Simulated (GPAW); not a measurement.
# 1T-CrSe2 monolayer in an electric field, part 2 of 2

How does 1T-CrSe2 monolayer screen a perpendicular field?

GPAW 26.7.0; GPAW, PAW setups; layer in a repeated cell with vacuum, relaxation of atoms and in-plane cell (the session's first sound run).

So far. Step 5 (Field on): The dipole is now -0.0300 e Å, against -7.5e-5 in the run without a field.

## 8. In a field (continued)

Level of this step: GPAW, PAW setups; slab in vacuum (GPAW).

Table of electrostatic potential energy of an electron (without an applied field's), less the Fermi level, planar mean by z:

z (Å), electrostatic potential energy of an electron (without an applied field's), less the Fermi level, planar mean (eV) and a bar from the least value:
```
      0.0        5.6 ##############################
      0.5        5.8 ##############################
      1.0        5.8 ##############################
      1.5        5.8 ##############################
      2.0        5.8 ##############################
      2.5        5.8 ##############################
      3.0        5.8 ##############################
      3.5        5.8 ##############################
      4.0        5.8 ##############################
      4.5        5.8 ##############################
      5.0        5.8 ##############################
      5.5        5.8 ##############################
      6.0        5.7 ##############################
      6.5        5.2 #############################
      7.0        3.2 ###########################
      7.5       -4.7 #################
      8.0      -17.9 
      8.5       -7.2 ##############
      9.0       -5.7 ################
      9.5      -11.5 ########
     10.0       -5.7 ################
     10.5       -7.5 #############
     11.0      -18.1 
     11.5       -4.9 #################
     12.0        2.8 ##########################
     12.5        4.7 #############################
     13.0        5.2 #############################
     13.5        5.3 #############################
     14.0        5.3 #############################
     14.5        5.3 #############################
     15.0        5.3 #############################
     15.5        5.3 #############################
     16.0        5.3 #############################
     16.5        5.3 #############################
     17.0        5.3 #############################
     17.5        5.3 #############################
     18.0        5.3 #############################
     18.5        5.3 #############################
```

The dipole is now 0.0300 e Å, against -7.5e-5 in the run without a field.

## 9. Field on

The input, run.py:

```python
import json
import numpy as np
from ase import Atoms
from gpaw import GPAW, PW
from gpaw.external import ConstantElectricField

slab = Atoms(
    ['Se', 'Cr', 'Se'],
    positions=[
        [1.72529, 0.99610, 8.00000],
        [-0.00000, -0.00000, 9.49638],
        [-0.00000, 1.99219, 10.99277]],
    cell=[[3.45058, -0.0, 0.0], [-1.72529, 2.98829, 0.0], [0.0, 0.0, 18.9928]],
    pbc=[True, True, False],
    magmoms=[0.0, 3.0, 0.0])

slab.calc = GPAW(mode=PW(400), xc='PBE', kpts={'size': (12, 12, 1), 'gamma': True},
                 occupations={'name': 'fermi-dirac', 'width': 0.05}, nbands='160%',
                 convergence={'density': 1e-05}, maxiter=200,
                 poissonsolver={'dipolelayer': 'xy'},
                 external=ConstantElectricField(0.2, [0, 0, 1]),
                 symmetry={'tolerance': 1e-3}, txt='slab.txt')
result = {}
energy = slab.get_potential_energy()
fermi = slab.calc.get_fermi_level()
v = slab.calc.get_electrostatic_potential().mean((0, 1)) - fermi
n = slab.calc.get_pseudo_density().mean((0, 1))
L = slab.cell[2, 2]
z = np.arange(len(v)) * L / len(v)
low, high = slab.positions[:, 2].min(), slab.positions[:, 2].max()
below, above = np.interp([low - 5.8, high + 5.8], z, v)
slopes = [np.interp(x, z, np.gradient(v, z)) for x in (low - 5.8, high + 5.8)]
eps = np.array([[slab.calc.get_eigenvalues(k, s) for k in range(len(slab.calc.get_ibz_k_points()))]
                for s in range(slab.calc.get_number_of_spins())]) - fermi
top, bottom = eps[eps < 0].max(), eps[eps > 0].min()
dipole = slab.get_dipole_moment()[2]
print(f'energy {energy:.4f} eV, Fermi level {fermi:.4f} eV, dipole {dipole:.5f} e A')
print(f'potential 5.8 A off the faces, from the Fermi level: lower {below:.4f} eV, upper {above:.4f} eV')
print(f'slope of the potential there: lower {slopes[0]:.5f}, upper {slopes[1]:.5f} eV/A')
print(f'nearest levels on the mesh: {top:.4f} and {bottom:.4f} eV')
print('magnetic moment', round(slab.get_magnetic_moment(), 3))
result.update(energy=energy, fermi=fermi, dipole=dipole, below=below, above=above, slopes=slopes, edges=[top, bottom],
              z=z.tolist(), v=v.tolist(), n=n.tolist(), positions=slab.positions.tolist(),
              forces=slab.get_forces(apply_constraint=False).tolist(), moments=slab.get_magnetic_moments().tolist())
json.dump(result, open('result.json', 'w'))
```

Command:

```sh
OMP_NUM_THREADS=1 OPENBLAS_NUM_THREADS=1 python run.py
```

What it wrote:

```text
energy -17.6985 eV, Fermi level -1.8889 eV, dipole 0.06001 e A
potential 5.8 A off the faces, from the Fermi level: lower 6.0857 eV, upper 5.0324 eV
slope of the potential there: lower -0.00008, upper 0.00004 eV/A
nearest levels on the mesh: -0.0064 and 0.0040 eV
magnetic moment 2.161
```

Elapsed: 2 min, on 1 thread of Intel Xeon Platinum 8488C (Sapphire Rapids), shared host; peak memory 0.38 GiB.

Table of electrostatic potential energy of an electron (without an applied field's), less the Fermi level, planar mean by z:

```tsv
z (Å)	electrostatic potential energy of an electron (without an applied field's), less the Fermi level, planar mean (eV)
0	5.56
1	6.09
2	6.09
3	6.09
4	6.08
5	6.08
6	5.95
7	3.46
8	-17.7
9	-5.64
10	-5.74
11	-18.3
12	2.61
13	4.92
14	5.03
15	5.03
16	5.03
17	5.03
18	5.03
```

The dipole is now 0.0600 e Å, against -7.5e-5 in the run without a field.

## 10. Field on

run.py, as its differences from that of step 9:

```diff
@@ -20,3 +20,3 @@
                  poissonsolver={'dipolelayer': 'xy'},
-                 external=ConstantElectricField(0.2, [0, 0, 1]),
+                 external=ConstantElectricField(0.3, [0, 0, 1]),
                  symmetry={'tolerance': 1e-3}, txt='slab.txt')
```

What it wrote:

```text
energy -17.7060 eV, Fermi level -1.8912 eV, dipole 0.09004 e A
potential 5.8 A off the faces, from the Fermi level: lower 6.3528 eV, upper 4.7723 eV
slope of the potential there: lower -0.00009, upper 0.00003 eV/A
nearest levels on the mesh: -0.0064 and 0.0039 eV
magnetic moment 2.161
```

Wall time 2.2 min (1 thread); peak memory 0.38 GiB.

Table of electrostatic potential energy of an electron (without an applied field's), less the Fermi level, planar mean by z:

```tsv
z (Å)	electrostatic potential energy of an electron (without an applied field's), less the Fermi level, planar mean (eV)
0.0	5.56
0.5	6.35
1.0	6.35
1.5	6.35
2.0	6.35
2.5	6.35
3.0	6.35
3.5	6.35
4.0	6.35
4.5	6.35
5.0	6.34
5.5	6.32
6.0	6.21
6.5	5.73
7.0	3.68
7.5	-4.35
8.0	-17.6
8.5	-6.99
9.0	-5.59
9.5	-11.5
10.0	-5.79
10.5	-7.72
11.0	-18.4
11.5	-5.28
12.0	2.38
12.5	4.26
13.0	4.66
13.5	4.75
14.0	4.77
14.5	4.77
15.0	4.77
15.5	4.77
16.0	4.77
16.5	4.77
17.0	4.77
17.5	4.77
18.0	4.77
18.5	4.77
```

The dipole is now 0.0900 e Å, against -7.5e-5 in the run without a field.

## 11. The series

The members are put on one axis.

This step: induced dipole against applied field (GPAW 26.7.0).

The dipole along the normal by field:

```tsv
field (V/Å)	dipole along the normal (e·Å)
-0.200	-0.0600
-0.100	-0.0300
-0.050	-0.0150
0.000	-7.5e-5
0.050	0.0150
0.100	0.0300
0.200	0.0600
0.300	0.0900
```

## 12. Summary of results

```yaml
work_function_upper_and_lower_face: 5.559 and 5.553 eV
dipole_along_the_normal: -7.5e-5 e Å, near the numerical noise
induced_dipole_per_field: 0.300 e Å per V/Å
out_of_plane_polarisability_per_area_alpha_eps_0_a: 5.27 Å
```

The field induces 0.300 e Å per V/Å, a polarisable thickness α/(ε0 A) of 5.27 Å beside 2.99 Å between the outermost nuclei. A perfect conductor would give the distance between its two image planes; a dielectric of thickness t gives t(1 - 1/ε). The induced dipole is linear in the field over this range. The starting lattice was a guess from atomic radii; the relaxation moved it by 7 %. One magnetic start was tried; another order may lie lower. The layer's cell and atoms come from the relaxation; spin-orbit coupling and temperature are left out.

[Logs are printed without paths, hosts, clocks, repeated set-up lines and the standing remarks that a program may print on its own settings, such as how far it seeks lower states.]

[Hosts, paths, dates, database ids (printed as entryN), source tags and the programs' standing remarks are cut or masked in the printed files.]
